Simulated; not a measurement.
## Ionisation potential and electron affinity of MoSeS (2H monolayer)

Wanted: ionisation potential and electron affinity of MoSeS (2H monolayer) from density functionals and G0W0.

Method: density functionals and G0W0, plane waves, PAW, Coulomb interaction cut off across the vacuum.

## 1. The starting structure

The cell holds 3 atoms: 1 Mo, 1 S and 1 Se. Cell: a = 3.181 Å, b = 3.181 Å, c = 29.600 Å, α = 90.0°, β = 90.0°, γ = 120.0°. It derives from Mo1S1Se1. Vacuum lies along c.

The structure was relaxed with LDA. The runs that relaxed it are not among those shown. The Coulomb interaction is cut off across the vacuum.

## 2. LDA, 9×9×1 mesh

Levels along a band path, at the cheap level, show where the edges lie and whether the meshes to come will hold them.

This step: DFT, LDA, plane waves, PAW; PAW set soft_1.

File input.yaml:

```yaml
crystal:
  lattice:
    - [3.1812611196, 0.0, 0.0]
    - [-1.5906305598, 2.7550529456, 0.0]
    - [0.0, 0.0, 29.6]
  atoms:
    - { symbol: Mo, position: [0.3333333333, 0.6666666667, 0.502891074] }
    - { symbol: S, position: [0.6666666667, 0.3333333333, 0.5542045158] }
    - { symbol: Se, position: [0.6666666667, 0.3333333333, 0.4457954842] }
  periodic: [true, true, false]
kpoints:
  mp_grid: { grid: [9, 9, 1] }
  band_path:
    path:
      - [0, 0, 0]
      - [0.5, 0, 0]
      - [0.3333333333333, 0.3333333333333, 0]
      - [0, 0, 0]
    npoints: 10
hamiltonian:
  xc: lda
  pseudopotentials: { kind: paw, paw: { folder: soft_1 }, xc_functional: pbe }
scf:
  occupations: { method: fermi_dirac, width: 0.02 }
  n_extra_bands: 5
output:
  eigenvalues: true
  forces: true
  stress: true
  write_density: true
  write_potential: true
  elf: true
  volumetric_format: npy
```

Run with:

```sh
$ dft run input.yaml --threads 2 --pin off --max-ram 92160MiB --backend cuda --events-out ev --progress --plain --runs-dir out --devices 1 --max-vram 13GiB
```

Numbers of over 12 decimals in the logs are rounded to 6 here.

Log:

```text
scf.n_extra_bands = 5 over 18 filled bands (N_el = 36.0): the run solves 23 bands
GPUs: using 1 of 1 available (devices: 1).
Engine: dft, x86_64-unknown-linux-gnu
Pseudopotentials: kind: paw
Pseudopotential: Mo, paw, valence charge 14, recommended cutoff 420 eV (normal), soft_1/Mo.paw
Pseudopotential: S, paw, valence charge 6, recommended cutoff 420 eV (normal), soft_1/S.paw
Pseudopotential: Se, paw, valence charge 16, recommended cutoff 420 eV (normal), soft_1/Se.paw
Functional definition: SPW92
  exchange = slater_x
  correlation = pw_c
device memory: the entry about to start is reckoned to put 1.8 GiB on a device that reports 40.7 GiB free (of which the cap on the GPU budget leaves the run 13.0 GiB)
GPU FFT provider: cuFFT
GPU libraries: cuBLAS 13.8.2, cuFFT 12.4.0, cuSOLVER 12.3.4
Crystal: 3 atoms, lattice volume = 259.430 Å³
Basis set: ecut = 420 eV, 5079 PW (Γ)
Bands: 23, of which v1, the nominal top of the filled ones, is band 18 counted from 1 (17 counted from 0)
Symmetry: 6 space group operations
Space group: P3m1 (ITA 156), of the structure as read, at distance tolerance 6.4e-5 Å
k-points: 12 of 81 (time reversal used)
Non-local potential: Mo, projectors of the file, l = 0: 3, l = 1: 2, l = 2: 2, l = 3: 1
Non-local potential: S, projectors of the file, l = 0: 2, l = 1: 2, l = 2: 1
Non-local potential: Se, projectors of the file, l = 0: 2, l = 1: 2, l = 2: 3, l = 3: 1
PAW form: soft (Blöchl's): semilocal exchange-correlation on the pseudo side does not see the compensation charge
PAW frozen core: Mo, regenerated for the run's functional, and the local potential with it (the file was generated under x = pbe(κ = 0.804, μ = 0.219515), c = pbe(β = 0.066725))
PAW frozen core: S, regenerated for the run's functional, and the local potential with it (the file was generated under x = pbe(κ = 0.804, μ = 0.219515), c = pbe(β = 0.066725))
PAW frozen core: Se, regenerated for the run's functional, and the local potential with it (the file was generated under x = pbe(κ = 0.804, μ = 0.219515), c = pbe(β = 0.066725))
PAW one-centre angular grid: Mo, 590 points (default); XC on 64 Gauss nodes
PAW one-centre angular grid: S, 110 points (default); XC on 64 Gauss nodes
PAW one-centre angular grid: Se, 590 points (default); XC on 64 Gauss nodes
Initial density: superposition of atomic densities (neutral atoms: chi_scale 0, normalization atom)
Initial wavefunctions: pseudopotential atomic-orbital guess
GPU buffer pool allocated for 115200 grid points (all kernels)
GPU transforms: local potential and band sums: pruned to the plane-wave sphere, on 24×24×200
Functional: x = slater, c = lda
SCF iter   1: F=—  HF=-11099.384918 eV  |F-HF|=—  |Δ(HF+E_count)|=         —  Δρ=3.61e-2  dr2=4.91e0  ethr=3.10e-3  ⟨swp⟩=18.6  Hψ=2633  notcnv=0
preconditioner: auto → Resta (q_TF=auto, 1.963 Å⁻¹)  ε∞=2.1  [insulator: Δε(μ)=1.837 eV  Ē_g=9.494 eV  σ=0.020 eV  W_gap=1.00  n_scr=18 (ndim 8)  ℏωp=9.8 eV  f_vac=0.757  D(μ)=0.00/eV (n_scr^D=0)  ε∞_Penn≈2.1  vacuum switching on, ρ_ref=6.5e-3 e/Å³]
SCF iter   2: F=—  HF=-11098.867391 eV  |F-HF|=—  |Δ(HF+E_count)|=   5.18e-1  Δρ=2.59e-2  dr2=5.61e0  ethr=3.10e-3  ⟨swp⟩=4.3  Hψ=830  notcnv=0  defer=12
SCF iter   3: F=—  HF=-11098.192027 eV  |F-HF|=—  |Δ(HF+E_count)|=   6.75e-1  Δρ=1.06e-2  dr2=3.18e-1  ethr=3.10e-3  ⟨swp⟩=5.0  Hψ=757  notcnv=0
SCF iter   4: F=—  HF=-11098.120931 eV  |F-HF|=—  |Δ(HF+E_count)|=   7.11e-2  Δρ=3.26e-3  dr2=4.13e-2  ethr=8.85e-4  ⟨swp⟩=3.2  Hψ=561  notcnv=0  defer=12
SCF iter   5: F=—  HF=-11098.126264 eV  |F-HF|=—  |Δ(HF+E_count)|=   5.33e-3  Δρ=2.29e-3  dr2=1.20e-1  ethr=1.15e-4  ⟨swp⟩=4.2  Hψ=606  notcnv=0  defer=12  recentre
SCF iter   6: F=—  HF=-11098.115958 eV  |F-HF|=—  |Δ(HF+E_count)|=   1.03e-2  Δρ=5.43e-4  dr2=9.06e-4  ethr=1.15e-4  ⟨swp⟩=3.5  Hψ=500  notcnv=0  defer=12
SCF iter   7: F=—  HF=-11098.116162 eV  |F-HF|=—  |Δ(HF+E_count)|=   2.04e-4  Δρ=3.07e-4  dr2=3.28e-4  ethr=2.52e-6  ⟨swp⟩=3.3  Hψ=642  notcnv=0  defer=12
SCF iter   8: F=—  HF=-11098.116110 eV  |F-HF|=—  |Δ(HF+E_count)|=   5.20e-5  Δρ=8.67e-5  dr2=1.28e-5  ethr=9.11e-7  ⟨swp⟩=3.6  Hψ=592  notcnv=0  defer=12
SCF iter   9: F=—  HF=-11098.116164 eV  |F-HF|=—  |Δ(HF+E_count)|=   5.33e-5  Δρ=1.06e-5  dr2=9.99e-7  ethr=3.56e-8  ⟨swp⟩=3.8  Hψ=603  notcnv=0  defer=12
SCF iter  10: F=-11098.116164 eV  HF=-11098.116164 eV  |F-HF|=5.37e-9  |Δ(HF+E_count)|=   6.22e-8  Δρ=2.53e-6  dr2=3.39e-8  ethr=2.78e-10  ⟨swp⟩=25.7  Hψ=3308  notcnv=0
SCF 1 converged in 10 iterations: F = -11098.116164 eV  dr2 = 3.39e-8
[...]
device memory: the entry about to start is reckoned to put 2.0 GiB on a device that reports 47.0 GiB free (of which the cap on the GPU budget leaves the run 13.0 GiB)
NSCF: frozen V_eff on 31 k-points, pencils in batches of 32, up to order 104
WARN: The output density's exchange-correlation potential varies sharply where the density is thin. Do not read a vacuum level from v_tot or v_xc, or from such a field of the output density. On a cell that repeats whose density bears no net charge and no dipole along the vacuum's axis use v_es (v_loc + v_h of the components); under efield.dipole_correction with no amplitude use v_es + v_field, which holds any externa [...]
SCF converged after 10 iterations
Free energy (F): -11098.116164 eV
Harris-Foulkes:  -11098.116164 eV  (|F-HF|=5.37e-9)
Internal energy: -11098.116164 eV  (E = F + TS)
E sigma→0 (E₀):  -11098.116164 eV
Fermi energy:    -5.008939 eV
--- Per-component energies (eV) ---
  E_band       = -1106.881929
  E_kinetic    = 642.975707
  E_local      = -82894.500379  (includes V_loc(G=0)·N_el)
  E_nonlocal   = -161.335684
  E_hartree    = 41034.119714
  E_xc         = -349.519169
  E_vxc        = -394.608941  (∫ρ·V_xc dr)
  E_paw        = -5722.575100  (= ΣΔE_a)
  E_vpaw       = -367.624133  (= ΣTr[D̂ρ^β])
  E_aug_tail   = -0.000324  (compensation charges beyond the density's cutoff)
  E_ewald      = 36349.875698
  E_core_change = 2.843373  (= ΣΔE_core)
  E_smearing   = -0.000000  (= −TS)
  E_closure    = 0.000000  (closes the sum)
  Σ components = -11098.116164   (vs F -11098.116164, Δ=0.00e0)
--- Forces (eV/Å), atoms counted from 1 ---
  atom   1  Mo     0.00000000     0.00000000     0.00169653
  atom   2  S      0.00000000    -0.00000000    -0.00155483
  atom   3  Se     0.00000000    -0.00000000    -0.00011300
  max |Σ_I F_I| component: 2.87e-5 eV/Å
--- 2D stress c σ (N/m, compression-positive) ---
        0.001358      -0.000000       0.000000
        0.000000       0.001358       0.000000
        0.000000       0.000000       0.000000
  P = ½ c Tr σ = 0.0014 N/m
--- Band table (eV; the first three rows and the last of 12) ---
  k-point 0: bands = [... 14 lower, -7.9108, -7.0346, -7.0346, -5.9822, -2.8571, -2.8571, -2.4854, -2.4854, ... 1 higher]
  k-point 1: bands = [... 14 lower, -8.2142, -7.2727, -6.9348, -6.0285, -3.2396, -3.0869, -2.7993, -2.5060, ... 1 higher]
  k-point 2: bands = [... 14 lower, -8.1841, -7.3737, -7.1875, -6.4322, -3.8826, -3.2588, -3.0314, -1.9948, ... 1 higher]
  k-point 11: bands = [... 14 lower, -9.3461, -8.8656, -8.0128, -5.8848, -4.1294, -3.0270, -2.3169, -0.8978, ... 1 higher]
```

Run time: 15 s. Hardware: 1 × NVIDIA H100 80GB HBM3 (shared by 6 runs) with 2 threads of AMD EPYC 7R13 (Zen 3), shared host; peak memory 0.99 GiB; 13 s of CPU time.

In the SCF lines HF is the Harris–Foulkes energy and dr2 the Hartree energy of the density residual, in eV; the loop may stop once dr2 is under the threshold and the program's other checks hold. Hψ counts applications of the Hamiltonian.

Numbers from this step:

```
filled bands                    : 18
gap                             : 1.755 eV
valence top at                  : K
conduction bottom at            : K
least direct gap                : 1.755 eV
cell height                     : 29.60 Å
thickness between outer atoms   : 3.209 Å
ionisation potential (top face) : 6.249 eV
electron affinity (top face)    : 4.494 eV
```

The gap is direct, at (0.333, 0.333, 0.000).

Table of planar mean of the electrostatic potential energy by height above the sheet's middle:

height above the sheet's middle (Å), planar mean of the electrostatic potential energy (eV) and a bar from the least value:
```
     -8.5       -0.4 #############################
     -8.0       -0.4 #############################
     -7.5       -0.4 #############################
     -7.0       -0.4 #############################
     -6.5       -0.4 #############################
     -6.0       -0.4 #############################
     -5.5       -0.4 #############################
     -5.0       -0.4 #############################
     -4.5       -0.4 #############################
     -4.0       -0.4 #############################
     -3.5       -0.6 #############################
     -3.0       -1.3 ############################
     -2.5       -4.5 ########################
     -2.0       -9.4 ##################
     -1.5       -9.5 #################
     -1.0      -11.1 ###############
     -0.5      -15.4 ##########
      0.0      -23.3 
      0.5      -18.8 ######
      1.0      -12.7 #############
      1.5      -14.3 ###########
      2.0      -11.1 ###############
      2.5       -2.8 ##########################
      3.0       -0.3 #############################
      3.5        0.2 ##############################
      4.0        0.3 ##############################
      4.5        0.4 ##############################
      5.0        0.4 ##############################
      5.5        0.4 ##############################
      6.0        0.4 ##############################
      6.5        0.4 ##############################
      7.0        0.4 ##############################
      7.5        0.4 ##############################
      8.0        0.4 ##############################
      8.5        0.4 ##############################
```

## 3. HSE06, 9×9×1 mesh

The screened hybrid is the usual rung above semilocal functionals: a quarter of exact exchange, cut off beyond a few ångström.

This step: DFT, HSE06, plane waves, PAW; PAW set soft_1.

File input.yaml:

```yaml
crystal:
  lattice:
    - [3.1812611196, 0.0, 0.0]
    - [-1.5906305598, 2.7550529456, 0.0]
    - [0.0, 0.0, 29.6]
  atoms:
    - { symbol: Mo, position: [0.3333333333, 0.6666666667, 0.502891074] }
    - { symbol: S, position: [0.6666666667, 0.3333333333, 0.5542045158] }
    - { symbol: Se, position: [0.6666666667, 0.3333333333, 0.4457954842] }
  periodic: [true, true, false]
kpoints:
  mp_grid: { grid: [9, 9, 1] }
  band_path:
    path: [[0.0, 0.0, 0.0], [0.5, 0.0, 0.0], [0.3333333333, 0.3333333333, 0.0]]
    npoints: 1
hamiltonian:
  xc: hse06
  pseudopotentials: { kind: paw, paw: { folder: soft_1 } }
scf:
  occupations: { method: fixed }
  n_extra_bands: 5
output:
  eigenvalues: true
  write_density: true
  write_potential: true
  elf: true
  volumetric_format: npy
```

Log:

```text
[...]
GPUs: using 1 of 1 available (devices: 1).
[...]
davidson cushion auto → on  (no smearing: the cushion is to keep the highest requested band from converging to the state above it; pin scf.eigensolver.cushion to override)
[...]
GPU FFT provider: cuFFT
GPU libraries: cuBLAS 13.8.2, cuFFT 12.4.0, cuSOLVER 12.3.4
Crystal: 3 atoms, lattice volume = 259.430 Å³
Basis set: ecut = 420 eV, 5079 PW (Γ)
Bands: 23, of which v1, the nominal top of the filled ones, is band 18 counted from 1 (17 counted from 0)
Symmetry: 6 space group operations
[...]
k-points: 12 of 81 (time reversal used)
[...]
GPU buffer pool allocated for 115200 grid points (all kernels)
[...]
iter 1 solved again at ethr=1.39e-2 eV; its pass at ethr=1.00e-1 eV (dr2=4.99e0 eV) is discarded
[...]
NSCF: frozen V_eff on 3 k-points
[...]
hybrid SCF converged: 2 outer / 10 inner (+8 warm-up), last move |dexx| = 4.15e-7 eV, tail = 1.88e-7 eV
Stability not checked: this state was not tested for a lower state beside it, because the functional holds exact exchange (a hybrid, or Hartree-Fock), whose exchange loop this test does not read (fock_operator; see scf.lower_state_search)
Free energy (F): -11333.505073 eV
Frozen-core exchange: fock
[...]
Internal energy: -11333.505073 eV  (E = F + TS)
E sigma→0 (E₀):  -11333.505073 eV
Fermi energy:    -6.037276 eV
[...]
--- Band table (eV; the first three rows and the last of 12) ---
  k-point 0: bands = [... 14 lower, -8.4078, -7.3580, -7.3580, -6.2043, -2.3038, -2.3038, -1.9204, -1.9204, ... 1 higher]
  k-point 1: bands = [... 14 lower, -8.7747, -7.6290, -7.3012, -6.2798, -2.7094, -2.5297, -2.2691, -1.9148, ... 1 higher]
  k-point 2: bands = [... 14 lower, -8.7001, -7.7941, -7.6215, -6.7447, -3.4121, -2.7866, -2.4315, -1.3302, ... 1 higher]
  k-point 11: bands = [... 14 lower, -10.0847, -9.4707, -8.6050, -6.0373, -3.7960, -2.4292, -1.7065, -0.0475, ... 1 higher]
  the weakly bound empty levels are not read free of the cell's end (exact_exchange)
```

It took 23 s on 1 × NVIDIA H100 80GB HBM3 (shared by 6 runs) with 2 threads; peak memory 1.6 GiB; 26 s of CPU time.

Numbers from this step:

| Property | Result |
| --- | --- |
| gap | 2.241 eV |
| valence top at | K |
| conduction bottom at | K |
| least direct gap | 2.241 eV |
| cell height | 29.60 Å |
| thickness between outer atoms | 3.209 Å |
| ionisation potential (top face) | 6.434 eV |
| electron affinity (top face) | 4.193 eV |
| exact-exchange fraction | 0.25 |

The gap stands +0.49 eV against LDA.

## 4. G0W0@LDA, 172 bands, 9×9×1 mesh

Now the one-shot GW correction: screening in the RPA, then the self-energy of the levels asked for. This step takes PAW set soft_1 files.

This step: G0W0 on LDA, plane waves, PAW; PAW set soft_1.

File input.yaml:

```yaml
crystal:
  lattice:
    - [3.1812611196, 0.0, 0.0]
    - [-1.5906305598, 2.7550529456, 0.0]
    - [0.0, 0.0, 29.6]
  atoms:
    - { symbol: Mo, position: [0.3333333333, 0.6666666667, 0.502891074] }
    - { symbol: S, position: [0.6666666667, 0.3333333333, 0.5542045158] }
    - { symbol: Se, position: [0.6666666667, 0.3333333333, 0.4457954842] }
  periodic: [true, true, false]
kpoints:
  mp_grid: { grid: [9, 9, 1] }
hamiltonian:
  xc: lda
  pseudopotentials: { kind: paw, paw: { folder: soft_1 }, xc_functional: pbe }
scf:
  occupations: { method: fixed }
gw:
  n_empty_bands: 154
  ecut_chi: 41
  qp_bands: [v2, c2]
  qp_kpoints: band_edges
  screening: { model: contour_deformation }
```

Log:

```text
GPUs: using 1 of 1 available (devices: 1).
[...]
GPU FFT provider: cuFFT
GPU libraries: cuBLAS 13.8.2, cuFFT 12.4.0, cuSOLVER 12.3.4
Crystal: 3 atoms, lattice volume = 259.430 Å³
Basis set: ecut = 420 eV, 5079 PW (Γ)
Bands: 22, of which v1, the nominal top of the filled ones, is band 18 counted from 1 (17 counted from 0)
Symmetry: 6 space group operations
[...]
k-points: 12 of 81 (time reversal used)
[...]
1    20     -3.0868   -13.5806    -3.7357   -18.4656  0.7281    -1.8852    -1.9375  root
[...]
11    17     -8.0127   -19.8223     2.8216   -17.1409  0.6962    -7.8733    -7.8725  root
    11    18     -5.8846   -19.0466     0.6927   -18.8929  0.7300    -5.3504    -5.3456  root
    11    19     -4.1292   -16.0517    -3.3872   -20.7122  0.7269    -2.8015    -2.8560  root
    11    20     -3.0268   -12.8240    -3.9816   -17.9770  0.7329    -1.8032    -1.8554  root
[key lines of the parts left out:]
SCF converged after 11 iterations
Free energy (F): -11098.116164 eV
Fermi energy:    -5.884617 eV
```

Run time: 20 s. Hardware: 1 × NVIDIA H100 80GB HBM3 (shared by 6 runs) with 2 threads; peak memory 1.3 GiB; 27 s of CPU time.

Numbers from this step:

```yaml
bands_summed: 172
plane_waves_in_the_screening_matrix: 169
g0w0_gap_on_the_mesh: 2.395 eV
k_of_the_valence_top: 0.3333, 0.3333, 0
k_of_the_conduction_bottom: 0.1111, 0.2222, 0
starting_gap_on_the_mesh: 1.755 eV
least_direct_g0w0_gap_on_the_computed_points: 2.490 eV
```

The gap on the mesh goes from 1.76 eV to 2.40 eV, a correction of +0.64 eV, though a band edge has moved to another state.

## 5. G0W0@LDA, 400 bands, 9×9×1 mesh

Bands and screening cutoff are moved together, since each hides the error of the other.

Edit input.yaml of step 4 so:

```diff
@@ -17,5 +17,6 @@
   occupations: { method: fixed }
+  convergence: { dr2_threshold: 1.0e-10 }
 gw:
-  n_empty_bands: 154
-  ecut_chi: 41
+  n_empty_bands: 382
+  ecut_chi: 75.0
   qp_bands: [v2, c2]
```

Log:

```text
GPUs: using 1 of 1 available (devices: 1).
[...]
GPU FFT provider: cuFFT
GPU libraries: cuBLAS 13.8.2, cuFFT 12.4.0, cuSOLVER 12.3.4
Crystal: 3 atoms, lattice volume = 259.430 Å³
Basis set: ecut = 420 eV, 5079 PW (Γ)
Bands: 22, of which v1, the nominal top of the filled ones, is band 18 counted from 1 (17 counted from 0)
Symmetry: 6 space group operations
[...]
k-points: 12 of 81 (time reversal used)
[...]
1    20     -3.0865   -13.5807    -4.0409   -18.4656  0.7207    -2.2172    -2.2424  root
[...]
11    17     -8.0124   -19.8223     2.5384   -17.1409  0.6888    -8.1563    -8.1555  root
    11    18     -5.8844   -19.0466     0.3705   -18.8929  0.7235    -5.6684    -5.6675  root
    11    19     -4.1290   -16.0517    -3.7233   -20.7122  0.7192    -3.1670    -3.1918  root
    11    20     -3.0266   -12.8239    -4.2582   -17.9770  0.7270    -2.1040    -2.1317  root
[key lines of the parts left out:]
SCF converged after 14 iterations
Free energy (F): -11098.116164 eV
Fermi energy:    -5.884358 eV
```

Run time: 91 s. Hardware: 1 × NVIDIA H100 80GB HBM3 (shared by 6 runs) with 2 threads; peak memory 1.9 GiB.

This step gave:

* bands summed: 400
* plane waves in the screening matrix: 365
* G0W0 gap on the mesh: 2.431 eV
* k of the valence top: 0.3333, 0.3333, 0
* k of the conduction bottom: 0.1111, 0.2222, 0
* starting gap on the mesh: 1.755 eV
* least direct G0W0 gap on the computed points: 2.476 eV

Against the run with 9×9×1 mesh, 154 empty bands, screening to 41 eV, PAW set soft_1 files, the gap moves by +0.04 eV.

## 6. Edges on one scale

Energies in eV below the vacuum level of the top face. Times are wall times on 1 × NVIDIA H100 80GB HBM3 (shared by 6 runs) with 2 threads of AMD EPYC 7R13 (Zen 3), shared host, good to a factor of about two.

| level | mesh | ionisation potential | electron affinity | difference | time |
| --- | --- | --- | --- | --- | --- |
| LDA | 9×9×1 | 6.25 | 4.49 | 1.76 | 15 s |
| HSE06 | 9×9×1 | 6.43 | 4.19 | 2.24 | 23 s |
| G0W0@LDA, 172 bands | 9×9×1 | 5.71 | 3.31 | 2.40 | 20 s |
| G0W0@LDA, 400 bands | 9×9×1 | 6.03 | 3.60 | 2.43 | 91 s |

## 7. Results

| Quantity | Value |
| --- | --- |
| LDA | IP 6.25 eV, EA 4.49 eV |
| HSE06 | IP 6.43 eV, EA 4.19 eV |
| G0W0@LDA, 400 bands (short of the band limit) | IP 6.03 eV, EA 3.60 eV |
| estimated G0W0 limit | IP 6.27 eV, EA 3.82 eV |
| known limits | not at the basis limit; coarse mesh for a sheet; no spin-orbit coupling |

From 172 to 400 bands the ionisation potential grows by +0.32 eV while the gap changes by +0.04 eV. A line in one over the bands estimates limits of 6.27 eV and 3.82 eV. The sheet has a dipole: the vacuum levels of its two faces differ (by 0.73 eV in one of the runs), so the bottom face's values shift. Absolute G0W0 levels, the valence edge above all, usually converge more slowly with bands than the gap, and all values hold for this one mesh. The mesh in the plane is coarse for a sheet; gap and any exciton binding can still move on denser ones. The many-body steps are scalar-relativistic: spin-orbit coupling is not in them.

[Paths, hosts, dates, memory and timing lines, banners, echoed tables and standing remarks are left out of the program output.]

[Logs are printed without paths, hosts, clocks, repeated set-up lines and the standing remarks that a program may print on its own settings, such as how far it seeks lower states.]

[Runs of the session that timed out or met a known fault of the program may be left out.]

[Cells called generated may have been cut or substituted from an entry of the Crystallography Open Database or the Materials Project.]

[Hosts, paths, dates, database ids (printed as entryN), source tags and the programs' standing remarks are cut or masked in the printed files.]
